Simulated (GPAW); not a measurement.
# ZrGe2As4 monolayer: simulated STM images

Wanted: filled- and empty-state images of ZrGe2As4 monolayer, with its work function.

Method: GPAW, PAW setups; layer in a repeated cell with vacuum, relaxation of atoms and in-plane cell, in the first sound run; inputs show where later runs differ, in GPAW 26.7.0.

## 1. Set-up

The cell holds 7 atoms: 4 As, 2 Ge and 1 Zr. Its edges and angles: a = 3.730 Å, b = 3.730 Å, c = 27.770 Å, α = 90.0°, β = 90.0°, γ = 120.0°. Vacuum lies along c.

## 2. Relaxing the atoms

Forces are removed first; all later runs use this geometry.

Input file run.py:

```python
import json
import numpy as np
from ase import Atoms
from ase.filters import FrechetCellFilter
from ase.optimize import BFGS
from gpaw import GPAW, PW

slab = Atoms(
    ['As', 'Ge', 'As', 'Zr', 'As', 'Ge', 'As'],
    positions=[
        [0.00000, 0.00000, 9.00000],
        [-0.00000, 2.15352, 9.86300],
        [-0.00000, 2.15352, 12.18300],
        [0.00000, 0.00000, 13.88517],
        [-0.00000, 2.15352, 15.58734],
        [-0.00000, 2.15352, 17.90734],
        [0.00000, 0.00000, 18.77034]],
    cell=[[3.73, 0.0, 0.0], [-1.865, 3.23027, 0.0], [0.0, 0.0, 27.7703]],
    pbc=[True, True, True])

slab.calc = GPAW(mode=PW(600), xc='PBE', kpts={'size': (9, 9, 1), 'gamma': True},
                 occupations={'name': 'fermi-dirac', 'width': 0.05}, nbands='200%',
                 convergence={'density': 1e-05}, maxiter=200,
                 symmetry={'tolerance': 1e-3}, txt='slab.txt')
result = {}
# The in-plane cell is free; stress needs a cell that repeats along all three vectors
path = []
opt = BFGS(FrechetCellFilter(slab, mask=[1, 1, 0, 0, 0, 1]), maxstep=0.2)
opt.attach(lambda: path.append((slab.get_potential_energy(), slab.positions.tolist(), slab.get_forces().tolist())))
result['relaxed'] = bool(opt.run(fmax=0.02, steps=45))
result['path'] = path
result['cell'] = slab.cell.tolist()
print('in-plane lattice', slab.cell.cellpar().round(4)[[0, 1, 5]])
energy = slab.get_potential_energy()
fermi = slab.calc.get_fermi_level()
v = slab.calc.get_electrostatic_potential().mean((0, 1)) - fermi
n = slab.calc.get_pseudo_density().mean((0, 1))
L = slab.cell[2, 2]
z = np.arange(len(v)) * L / len(v)
low, high = slab.positions[:, 2].min(), slab.positions[:, 2].max()
below, above = np.interp([low - 6.8, high + 6.8], z, v)
slopes = [np.interp(x, z, np.gradient(v, z)) for x in (low - 6.8, high + 6.8)]
eps = np.array([[slab.calc.get_eigenvalues(k, s) for k in range(len(slab.calc.get_ibz_k_points()))]
                for s in range(slab.calc.get_number_of_spins())]) - fermi
top, bottom = eps[eps < 0].max(), eps[eps > 0].min()
dipole = slab.get_dipole_moment()[2]
print(f'energy {energy:.4f} eV, Fermi level {fermi:.4f} eV, dipole {dipole:.5f} e A')
print(f'potential 6.8 A off the faces, from the Fermi level: lower {below:.4f} eV, upper {above:.4f} eV')
print(f'slope of the potential there: lower {slopes[0]:.5f}, upper {slopes[1]:.5f} eV/A')
print(f'nearest levels on the mesh: {top:.4f} and {bottom:.4f} eV')
print('magnetic moment', round(slab.get_magnetic_moment(), 3))
result.update(energy=energy, fermi=fermi, dipole=dipole, below=below, above=above, slopes=slopes, edges=[top, bottom],
              z=z.tolist(), v=v.tolist(), n=n.tolist(), positions=slab.positions.tolist(),
              forces=slab.get_forces(apply_constraint=False).tolist(), moments=slab.get_magnetic_moments().tolist())
json.dump(result, open('result.json', 'w'))
```

The run is started by

```
$ OMP_NUM_THREADS=1 OPENBLAS_NUM_THREADS=1 python run.py
```

Log:

```text
Step          Energy          fmax
BFGS:    0      -35.406268        3.015598
BFGS:    1      -35.851240        2.403149
BFGS:    2      -36.595511        0.772935
BFGS:    3      -36.618529        0.559843
BFGS:    4      -36.682731        0.474789
BFGS:    5      -36.705167        0.425627
BFGS:    6      -36.730342        0.388316
BFGS:    7      -36.741029        0.225617
BFGS:    8      -36.745157        0.051218
BFGS:    9      -36.745569        0.036438
BFGS:   10      -36.745636        0.029620
BFGS:   11      -36.745808        0.030417
BFGS:   12      -36.746106        0.033060
BFGS:   13      -36.746607        0.026846
BFGS:   14      -36.747017        0.014421
in-plane lattice [  3.8764   3.8764 120.    ]
energy -36.7431 eV, Fermi level -0.1978 eV, dipole 0.00254 e A
potential 6.8 A off the faces, from the Fermi level: lower 5.0814 eV, upper 5.0796 eV
slope of the potential there: lower 0.00033, upper 0.00061 eV/A
nearest levels on the mesh: -0.1875 and 0.0073 eV
magnetic moment 0.0
```

Run time: 22 min. Hardware: 1 thread of Intel Xeon Platinum 8488C (Sapphire Rapids), shared host; peak memory 0.64 GiB.

This step gave:

| Quantity | Value |
| --- | --- |
| dipole along the normal | 0.002538 e·Å |
| levels nearest the Fermi level on the mesh | -0.1875, 0.007325 eV from the Fermi level |

The electrostatic potential energy of an electron (without an applied field's), less the Fermi level, planar mean oscillates, so the rows of the table below give means over windows of 1.82 Å about each position, cut where the curve ends. Its maxima inside the range that stand out by 2 % of the span (Å: eV): 9.4: -8.54, 11.2: 2.70, 13.0: -4.59, 14.8: -4.59, 16.6: 2.70, 18.4: -8.55. Its minima: 8.9: -12.3, 9.8: -11.8, 12.3: -10.6, 13.9: -15.1, 15.4: -10.6, 18.0: -11.8, 18.9: -12.3.

Electrostatic potential energy of an electron (without an applied field's), less the Fermi level, planar mean against z; means over each step:

z (Å), electrostatic potential energy of an electron (without an applied field's), less the Fermi level, planar mean (eV) and a bar from the least value:
```
     0.91        5.1 ##############################
     2.73        5.1 ##############################
     4.55        5.1 ##############################
     6.37        5.0 ##############################
     8.19       -3.4 ############
    10.01       -6.6 ######
    11.83       -3.4 #############
    13.65       -9.4 
    15.47       -5.4 ########
    17.29       -3.6 ############
    19.11       -6.7 ######
    20.93        4.6 #############################
    22.75        5.1 ##############################
    24.57        5.1 ##############################
    26.39        5.1 ##############################
```

The pseudo valence density, planar mean oscillates, so the rows of the table below give means over windows of 1 Å about each position, cut where the curve ends. Its maxima inside the range that stand out by 2 % of the span (Å: e/Å³): 8.3: 0.230, 9.4: 0.389, 10.4: 0.198, 12.0: 0.223, 13.9: 0.832, 15.8: 0.223, 17.4: 0.198, 18.4: 0.389, 19.4: 0.230. Its minima: 8.7: 0.162, 9.9: 0.0631, 11.1: 0.105, 12.3: 0.154, 15.4: 0.154, 16.7: 0.105, 17.9: 0.0631, 19.1: 0.162.

Pseudo valence density, planar mean against z; means over each step:

```csv
z (Å),"pseudo valence density, planar mean (e/Å³)"
5,6.6e-5
6,0.00106
7,0.0167
8,0.149
9,0.272
10,0.169
11,0.127
12,0.189
13,0.344
14,0.644
15,0.281
16,0.178
17,0.140
18,0.210
19,0.238
20,0.107
21,0.00881
22,5.5e-4
23,3.5e-5
```

The relaxation lowered the energy of the cell by 1.35 eV (energies extrapolated to zero smearing; the optimiser's log prints free energies). The largest force left on a free atom is 0.014 eV/Å.

## 3. Plane waves, PBE

The work function is the vacuum plateau of the electrostatic potential less the Fermi level; a dipole layer lets the two faces have plateaus of their own.

This step: GPAW, PAW setups; slab in vacuum (GPAW 26.7.0).

The cell differs from the one that the last finished run ended in (c 27.770 → 28.231 Å).

Input file run.py:

```python
import json
import numpy as np
from ase import Atoms
from ase.dft.stm import STM
from gpaw import GPAW, PW

slab = Atoms(
    ['As', 'Ge', 'As', 'Zr', 'As', 'Ge', 'As'],
    positions=[
        [0.00000, 0.00000, 9.00000],
        [-0.00000, 2.23805, 10.11960],
        [-0.00000, 2.23805, 12.57247],
        [-0.00000, 0.00000, 14.11531],
        [-0.00000, 2.23805, 15.65816],
        [-0.00000, 2.23805, 18.11102],
        [-0.00000, 0.00000, 19.23063]],
    cell=[[3.87641, -0.0, 0.0], [-1.9382, 3.35706, 0.0], [0.0, 0.0, 28.2306]],
    pbc=[True, True, False])

slab.calc = GPAW(mode=PW(400), xc='PBE', kpts={'size': (9, 9, 1), 'gamma': True},
                 occupations={'name': 'fermi-dirac', 'width': 0.05}, nbands='200%',
                 convergence={'density': 1e-05}, maxiter=200,
                 poissonsolver={'dipolelayer': 'xy'},
                 symmetry={'tolerance': 1e-3}, txt='slab.txt')
result = {}
energy = slab.get_potential_energy()
fermi = slab.calc.get_fermi_level()
v = slab.calc.get_electrostatic_potential().mean((0, 1)) - fermi
n = slab.calc.get_pseudo_density().mean((0, 1))
L = slab.cell[2, 2]
z = np.arange(len(v)) * L / len(v)
low, high = slab.positions[:, 2].min(), slab.positions[:, 2].max()
below, above = np.interp([low - 6.8, high + 6.8], z, v)
slopes = [np.interp(x, z, np.gradient(v, z)) for x in (low - 6.8, high + 6.8)]
eps = np.array([[slab.calc.get_eigenvalues(k, s) for k in range(len(slab.calc.get_ibz_k_points()))]
                for s in range(slab.calc.get_number_of_spins())]) - fermi
top, bottom = eps[eps < 0].max(), eps[eps > 0].min()
dipole = slab.get_dipole_moment()[2]
print(f'energy {energy:.4f} eV, Fermi level {fermi:.4f} eV, dipole {dipole:.5f} e A')
print(f'potential 6.8 A off the faces, from the Fermi level: lower {below:.4f} eV, upper {above:.4f} eV')
print(f'slope of the potential there: lower {slopes[0]:.5f}, upper {slopes[1]:.5f} eV/A')
print(f'nearest levels on the mesh: {top:.4f} and {bottom:.4f} eV')
print('magnetic moment', round(slab.get_magnetic_moment(), 3))
result.update(energy=energy, fermi=fermi, dipole=dipole, below=below, above=above, slopes=slopes, edges=[top, bottom],
              z=z.tolist(), v=v.tolist(), n=n.tolist(), positions=slab.positions.tolist(),
              forces=slab.get_forces(apply_constraint=False).tolist(), moments=slab.get_magnetic_moments().tolist())

# Images need the states of the whole zone, up to time reversal
slab.calc = slab.calc.fixed_density(symmetry={'point_group': False}, txt='states.txt', nbands='320%',
                                    convergence={'bands': 'CBM+2.3'})
stm = STM(slab)
result['stm'] = []
for bias in [-1.5, 2.0]:
    height = high + 4.0
    current = stm.get_averaged_current(bias, height)
    x, y, h = stm.scan(bias, current)
    i, f = divmod(height / L * stm.ldos.shape[2], 1)
    I = abs((1 - f) * stm.ldos[:, :, int(i)] + f * stm.ldos[:, :, int(i) + 1])
    print(f'bias {bias} V: mean current at 4.0 A {current:.4e}, corrugation {np.ptp(h):.4f} A')
    result['stm'].append(dict(bias=bias, current=current, h=(h - high).tolist(), I=I.tolist()))
json.dump(result, open('result.json', 'w'))
```

Log:

```text
energy -36.6688 eV, Fermi level -0.2776 eV, dipole 0.00223 e A
potential 6.8 A off the faces, from the Fermi level: lower 5.0847 eV, upper 5.0764 eV
slope of the potential there: lower -0.00015, upper 0.00015 eV/A
nearest levels on the mesh: -0.1877 and 0.0071 eV
magnetic moment 0.0
bias -1.5 V: mean current at 4.0 A 7.5071e-06, corrugation 0.3042 A
bias 2.0 V: mean current at 4.0 A 1.8245e-05, corrugation 0.1311 A
```

It took 3.7 min on 1 thread; peak memory 0.7 GiB.

This step gave:

```
dipole along the normal                    : 0.002234 e·Å
levels nearest the Fermi level on the mesh : -0.1877, 0.007070 eV from the Fermi level
upper work function                        : 5.076 eV
lower work function                        : 5.085 eV
corrugation -1.5                           : 0.3042 Å
corrugation 2                              : 0.1311 Å
```

The electrostatic potential energy of an electron (without an applied field's), less the Fermi level, planar mean oscillates, so the rows of the table below give means over windows of 1.78 Å about each position, cut where the curve ends. Its maxima inside the range that stand out by 2 % of the span (Å: eV): 9.6: -8.57, 11.4: 2.72, 13.3: -4.60, 15.0: -4.61, 16.8: 2.71, 18.6: -8.58. Its minima: 9.1: -12.3, 10.0: -11.8, 12.5: -10.6, 14.1: -15.1, 15.7: -10.6, 18.2: -11.9, 19.1: -12.3.

Electrostatic potential energy of an electron (without an applied field's), less the Fermi level, planar mean against z; means over each step:

```csv
z (Å),"electrostatic potential energy of an electron (without an applied field's), less the Fermi level, planar mean (eV)"
0.89,5.08
2.67,5.08
4.45,5.08
6.23,5.04
8.01,0.396
9.79,-9.63
11.57,-0.658
13.35,-9.21
15.13,-8.24
16.91,-0.245
18.69,-10.2
20.47,2.36
22.25,5.05
24.03,5.08
25.81,5.08
27.59,5.08
```

The pseudo valence density, planar mean oscillates, so the rows of the table below give means over windows of 1 Å about each position, cut where the curve ends. Its maxima inside the range that stand out by 2 % of the span (Å: e/Å³): 8.6: 0.230, 9.6: 0.387, 10.7: 0.195, 12.1: 0.225, 14.2: 0.799, 16.1: 0.225, 17.6: 0.195, 18.6: 0.387, 19.7: 0.230. Its minima: 9.0: 0.162, 10.2: 0.0825, 11.3: 0.104, 12.5: 0.154, 15.7: 0.154, 16.9: 0.104, 18.0: 0.0825, 19.2: 0.162.

Pseudo valence density, planar mean against z; means over each step:

z (Å), pseudo valence density, planar mean (e/Å³) and a bar:
```
        5      0.000 
        6      0.001 
        7      0.009 
        8      0.107 #####
        9      0.238 ###########
       10      0.210 ##########
       11      0.140 #######
       12      0.178 ########
       13      0.282 #############
       14      0.639 ##############################
       15      0.346 ################
       16      0.190 #########
       17      0.128 ######
       18      0.171 ########
       19      0.271 #############
       20      0.148 #######
       21      0.017 #
       22      0.001 
       23      0.000
```

Tip height over the top atom over a1 and a2. Sample bias -1.5 V, constant current at the mean current 4.0 Å over the top atom.

Values in Å, 12 rows by 16 columns, each cell a mean:
```
4.16 4.14 4.12 4.08 4.03 3.98 3.94 3.92 3.92 3.95 3.99 4.05 4.09 4.13 4.15 4.16
4.13 4.11 4.08 4.03 3.98 3.94 3.91 3.90 3.92 3.96 4.00 4.05 4.10 4.12 4.14 4.14
4.08 4.04 4.00 3.96 3.92 3.89 3.88 3.89 3.92 3.96 4.00 4.04 4.08 4.10 4.10 4.10
4.01 3.98 3.95 3.92 3.89 3.87 3.87 3.89 3.92 3.95 3.98 4.02 4.04 4.05 4.05 4.04
3.95 3.93 3.91 3.89 3.88 3.88 3.88 3.90 3.92 3.94 3.96 3.97 3.98 3.98 3.98 3.96
3.92 3.92 3.91 3.91 3.91 3.91 3.91 3.91 3.92 3.92 3.93 3.93 3.94 3.94 3.93 3.93
3.94 3.95 3.96 3.96 3.96 3.96 3.95 3.93 3.92 3.91 3.90 3.90 3.90 3.90 3.91 3.93
3.99 4.01 4.02 4.02 4.01 3.99 3.97 3.95 3.92 3.90 3.88 3.88 3.89 3.91 3.94 3.96
4.07 4.08 4.09 4.08 4.07 4.04 4.00 3.96 3.92 3.90 3.89 3.90 3.93 3.96 4.00 4.04
4.12 4.13 4.13 4.11 4.09 4.05 4.00 3.96 3.92 3.90 3.91 3.93 3.97 4.01 4.06 4.09
4.15 4.16 4.15 4.13 4.09 4.05 3.99 3.95 3.92 3.92 3.94 3.98 4.03 4.08 4.12 4.14
4.16 4.16 4.14 4.12 4.08 4.02 3.97 3.94 3.92 3.93 3.96 4.01 4.07 4.11 4.14 4.16
```
Columns: a1 from 0 to 0.944; rows upwards: a2 from 0 to 0.944.

Local density of states summed over the bias window over a1 and a2. Sample bias -1.5 V, constant height 4.0 Å over the top atom.

Values in units of 1e-5 arbitrary, 12 rows by 16 columns, each cell a mean:
```
1.2 1.1 1.0 0.9 0.8 0.7 0.6 0.6 0.6 0.7 0.7 0.8 0.9 1.0 1.1 1.2
1.1 1.0 0.9 0.8 0.7 0.6 0.6 0.6 0.6 0.7 0.8 0.9 1.0 1.0 1.1 1.1
0.9 0.8 0.8 0.7 0.6 0.6 0.5 0.6 0.6 0.7 0.7 0.8 0.9 1.0 1.0 1.0
0.8 0.7 0.7 0.6 0.6 0.5 0.5 0.6 0.6 0.7 0.7 0.8 0.8 0.8 0.8 0.8
0.6 0.6 0.6 0.6 0.5 0.5 0.6 0.6 0.6 0.6 0.7 0.7 0.7 0.7 0.7 0.7
0.6 0.6 0.6 0.6 0.6 0.6 0.6 0.6 0.6 0.6 0.6 0.6 0.6 0.6 0.6 0.6
0.6 0.7 0.7 0.7 0.7 0.7 0.6 0.6 0.6 0.6 0.6 0.6 0.6 0.6 0.6 0.6
0.7 0.8 0.8 0.8 0.8 0.7 0.7 0.7 0.6 0.6 0.6 0.6 0.6 0.6 0.6 0.7
0.9 0.9 0.9 0.9 0.9 0.8 0.7 0.7 0.6 0.6 0.6 0.6 0.6 0.7 0.7 0.8
1.0 1.0 1.0 1.0 0.9 0.8 0.8 0.7 0.6 0.6 0.6 0.6 0.7 0.8 0.9 0.9
1.2 1.2 1.1 1.0 0.9 0.8 0.7 0.7 0.6 0.6 0.6 0.7 0.8 0.9 1.0 1.1
1.2 1.2 1.1 1.0 0.9 0.8 0.7 0.6 0.6 0.6 0.7 0.8 0.9 1.0 1.1 1.2
```
Columns: a1 from 0 to 0.944; rows upwards: a2 from 0 to 0.944.

Tip height over the top atom over a1 and a2. Sample bias 2 V, constant current at the mean current 4.0 Å over the top atom.

Ten even steps from '_' (3.93 Å) to '@' (4.06 Å):
```
@@@@%%##**++==--------==++**##%%@@@@
@@%%##**++----::::::----++**##%%@@@@
%%##**++--::::....::::--++**##%%@@@@
##**++--::..______..::--++**##%%%%%%
**++--::..________..::--++**##%%%%##
++==--::__________..--==++**######**
==--::..________..::--==++**####**++
==--::..______..::--==++****##****++
----::........::----==++********++==
==----::::::----====++**********++==
====--------====++++************++++
++++++++++++++++******************++
************************************
##################**********########
%%%%%%%%%%%%####************####%%%%
@@@@@@@@%%%%##****++++++****##%%%%@@
@@@@@@@@%%##**++++====++++**##%%@@@@
@@@@@@%%##**++====--====++**##%%@@@@
```
Columns: a1 from 0 to 0.944; rows upwards: a2 from 0 to 0.944.

Local density of states summed over the bias window over a1 and a2. Sample bias 2 V, constant height 4.0 Å over the top atom.

Ten even steps from '_' (1.56 × 1e-5 arbitrary) to '@' (2.03 × 1e-5 arbitrary):
```
@@@@%%##**++==--------==++**##%%@@@@
@@%%##**++==--::::::--==++**##%%@@@@
%%##**++--::........::--++**##%%%%%%
##**++--::..______..::--++**##%%%%%%
**++==::..________..::==++**########
++==--..__________..--==++**######**
==--::..________..::--==++**####**++
==--::..______..::--==++**********++
==--::........::--====++********++==
==----::::::----====++**********++==
======----======++++************++++
++++++++++++++++******************++
************************************
################**************######
%%%%%%%%%%######************######%%
@@@@@@%%%%####****++++++****####%%%%
@@@@@@%%%%##**++++====++++**##%%%%@@
@@@@@@%%##**++==========++**##%%@@@@
```
Columns: a1 from 0 to 0.944; rows upwards: a2 from 0 to 0.944.

The potential is flat to 1.5e-4 eV/Å where it is read, so the vacuum is wide enough.

## 4. A changed run

One more run, with changed settings.

Changes to run.py since step 3:

```diff
@@ -3,3 +3,2 @@
 from ase import Atoms
-from ase.dft.stm import STM
 from gpaw import GPAW, PW
@@ -19,5 +18,5 @@
 
-slab.calc = GPAW(mode=PW(400), xc='PBE', kpts={'size': (9, 9, 1), 'gamma': True},
+slab.calc = GPAW(mode=PW(140), xc='PBE', kpts={'size': (9, 9, 1), 'gamma': True},
                  occupations={'name': 'fermi-dirac', 'width': 0.05}, nbands='200%',
-                 convergence={'density': 1e-05}, maxiter=200,
+                 convergence={'density': 1e-05}, maxiter=50,
                  poissonsolver={'dipolelayer': 'xy'},
@@ -46,16 +45,2 @@
               forces=slab.get_forces(apply_constraint=False).tolist(), moments=slab.get_magnetic_moments().tolist())
-
-# Images need the states of the whole zone, up to time reversal
-slab.calc = slab.calc.fixed_density(symmetry={'point_group': False}, txt='states.txt', nbands='320%',
-                                    convergence={'bands': 'CBM+2.3'})
-stm = STM(slab)
-result['stm'] = []
-for bias in [-1.5, 2.0]:
-    height = high + 4.0
-    current = stm.get_averaged_current(bias, height)
-    x, y, h = stm.scan(bias, current)
-    i, f = divmod(height / L * stm.ldos.shape[2], 1)
-    I = abs((1 - f) * stm.ldos[:, :, int(i)] + f * stm.ldos[:, :, int(i) + 1])
-    print(f'bias {bias} V: mean current at 4.0 A {current:.4e}, corrugation {np.ptp(h):.4f} A')
-    result['stm'].append(dict(bias=bias, current=current, h=(h - high).tolist(), I=I.tolist()))
 json.dump(result, open('result.json', 'w'))
```

Log:

```text
energy -35.6653 eV, Fermi level -0.2562 eV, dipole 0.00223 e A
potential 6.8 A off the faces, from the Fermi level: lower 5.0770 eV, upper 5.0686 eV
slope of the potential there: lower -0.00036, upper 0.00036 eV/A
nearest levels on the mesh: -0.1875 and 0.0048 eV
magnetic moment 0.0
```

Run time: 15 s. Hardware: 1 thread; peak memory 0.16 GiB.

The run finished. A setting was moved off its sound value on purpose, so it serves as a test and not as the result.

The fault put into the input: a cutoff far too low (ecut = 140).

The two runs compared:

```csv
quantity,this run,sound run,difference
upper work function (eV),5.0686,5.0764,-0.00775
lower work function (eV),5.0770,5.0847,-0.00775
```

## 5. What came out

| Property | Result |
| --- | --- |
| work function, upper and lower face | 5.076 and 5.085 eV |
| dipole along the normal | 0.0022 e Å, near the numerical noise |
| corrugation at -1.5 V | 0.304 Å |
| corrugation at 2 V | 0.131 Å |

What this shows: The corrugation at constant current is largest at -1.5 V, where the tip height varies by 0.30 Å over the cell. Negative sample bias images filled states, positive bias empty ones. The images are of Tersoff-Hamann type: an s-wave tip, no tip-sample forces, heights closer than in a microscope. The starting lattice was a guess from atomic radii; the relaxation moved it by 4 %. The small printed dipole stands for a step of -31 meV from the lower to the upper face, and the probes find -8.4 meV; values this small are near the numerical noise of both. The layer's cell and atoms come from the relaxation; spin-orbit coupling and temperature are left out.

[Logs are printed without paths, hosts, clocks, repeated set-up lines and the standing remarks that a program may print on its own settings, such as how far it seeks lower states.]

[Hosts, paths, dates, database ids (printed as entryN), source tags and the programs' standing remarks are cut or masked in the printed files.]
